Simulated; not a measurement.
Records of electronic-structure calculations.

```json
{"subject": "WGe2As4 monolayer in a perpendicular field", "lattice_ang": [[3.5841, -0.0, 0.0], [-1.792, 3.1039, -0.0], [0.0, 0.0, 28.1094]], "atoms": [["As", 0.0, 1.0, 0.3202], ["Ge", 0.3333, 0.6667, 0.3625], ["As", 0.3333, 0.6667, 0.4479], ["W", 0.0, 1.0, 0.5], ["As", 0.3333, 0.6667, 0.5521], ["Ge", 0.3333, 0.6667, 0.6375], ["As", 0.0, 1.0, 0.6798]], "method": "plane-wave DFT, PBEsol-D3(BJ), built-in PAW (and 10 further levels or steps)", "program": "unnamed code", "settings_of_one_run": "cutoff 420 eV, 12×12×1 k-mesh, smearing width 0.02585 eV, 1 layers, stack WGe2As4 monolayer, PAW set soft 2", "cost": "18 runs, 10 min in all on 4 threads of Intel Xeon Platinum 8488C (Sapphire Rapids), shared host (the runs of this entry)", "notes": "The program’s warnings: xc potential rough in thin density. Across the functionals the thickness runs from 12.08 to 12.21 Å; those runs use a coarser k-mesh, so they are to be compared with each other. Semilocal functionals give gaps that are too small, and excitons are not included. Spin-orbit coupling is left out, which matters for the bands of elements this heavy. The outer anions sit over the metal atoms, one of several polytypes of such layers and not the lowest for every compound.", "results": {"gap_without_field": "0.638 eV", "ionisation_energy_upper_face": "4.93 eV", "electron_affinity_upper_face": "4.29 eV", "equivalent_conductor_thickness_atoms_held": "12.2 Å", "equivalent_conductor_thickness_atoms_relaxed": "12.2 Å", "equivalent_conductor_thickness_lda": "12.2 Å", "equivalent_conductor_thickness_pbe": "12.2 Å", "equivalent_conductor_thickness_r2scan": "12.1 Å", "equivalent_conductor_thickness_hse06": "12.1 Å"}}
```

[Logs are printed without paths, hosts, clocks, repeated set-up lines and the standing remarks that a program may print on its own settings, such as how far it seeks lower states.]

[Hosts, paths, dates, database ids (printed as entryN), source tags and the programs' standing remarks are cut or masked in the printed files.]

[Maps of the electrostatic potential energy from the program leave out the sawtooth potential of an applied field or a dipole correction, so their vacuum need not be flat; planar profiles and work functions include it.]
